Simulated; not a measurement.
Records of electronic-structure calculations.

```
! title: A hypothetical structure for PIr
! method: DFT, PBE, plane-wave PAW, files of the set soft_1, scalar-relativistic, no spin, cell and ions relaxed at zero pressure; PAW set soft_1
! program: unnamed code
! settings: cutoff 420 eV, 10×10×6 k-mesh, Fermi-Dirac occupations, smearing width 0.05 eV, PAW set soft 1
! cost: 1 run, 11 s in all on 4 threads of Arm Neoverse V2, shared host (the runs of this entry)
! notes: Spin-orbit coupling is left out, which can matter for elements this heavy. The runs have no spin, and magnetism wasn’t tested.
! space group, relaxed: P4/mmm
! conventional cell: a = 2.892, b = 2.892, c = 3.277 Å; α = 90.0°, β = 90.0°, γ = 90.0°
! volume per atom: 13.70 Å³ (guess 14.82)
CELL_PARAMETERS angstrom
2.04509 -2.04512 0.00000
2.04509 2.04512 0.00000
0.00000 0.00000 3.27656
ATOMIC_POSITIONS crystal
Ir 0.00000 0.00000 0.00000
P 0.50000 0.50000 0.50000
```

```
! title: CdCu2S2, from a guessed structure to a relaxed one
! method: DFT, PBEsol, plane-wave PAW, files of the set soft_1, scalar-relativistic, ferromagnetic start, cell and ions relaxed at zero pressure; PAW set soft_1
! program: unnamed code
! settings: cutoff 420 eV, 8×8×4 k-mesh, Fermi-Dirac occupations, smearing width 0.05 eV, collinear spin, PAW set soft 1, starting moments 0 0.6 0.6 0 0 μB
! cost: 1 run, 24 s in all on 4 threads of Arm Neoverse V2, shared host (the runs of this entry)
! notes: The program’s warnings: filled band counts differ across k points and seeded moment not kept.
! space group, relaxed: P-3m1
! conventional cell: a = 3.800, b = 3.800, c = 6.468 Å; α = 90.0°, β = 90.0°, γ = 120.0°
! volume per atom: 16.17 Å³ (guess 17.41)
! total moment: 0.00 μB in the cell of 5 atoms
CELL_PARAMETERS angstrom
3.79960 0.00000 0.00000
-1.89980 3.29055 0.00000
0.00000 0.00000 6.46779
ATOMIC_POSITIONS crystal
Cd 0.00000 0.00000 0.00000
Cu 0.33333 0.66667 0.39490
Cu 0.66667 0.33333 0.60510
S 0.33333 0.66667 0.75146
S 0.66667 0.33333 0.24854
```

[Logs are printed without paths, hosts, clocks, repeated set-up lines and the standing remarks that a program may print on its own settings, such as how far it seeks lower states.]

[Hosts, paths, dates, database ids (printed as entryN), source tags and the programs' standing remarks are cut or masked in the printed files.]
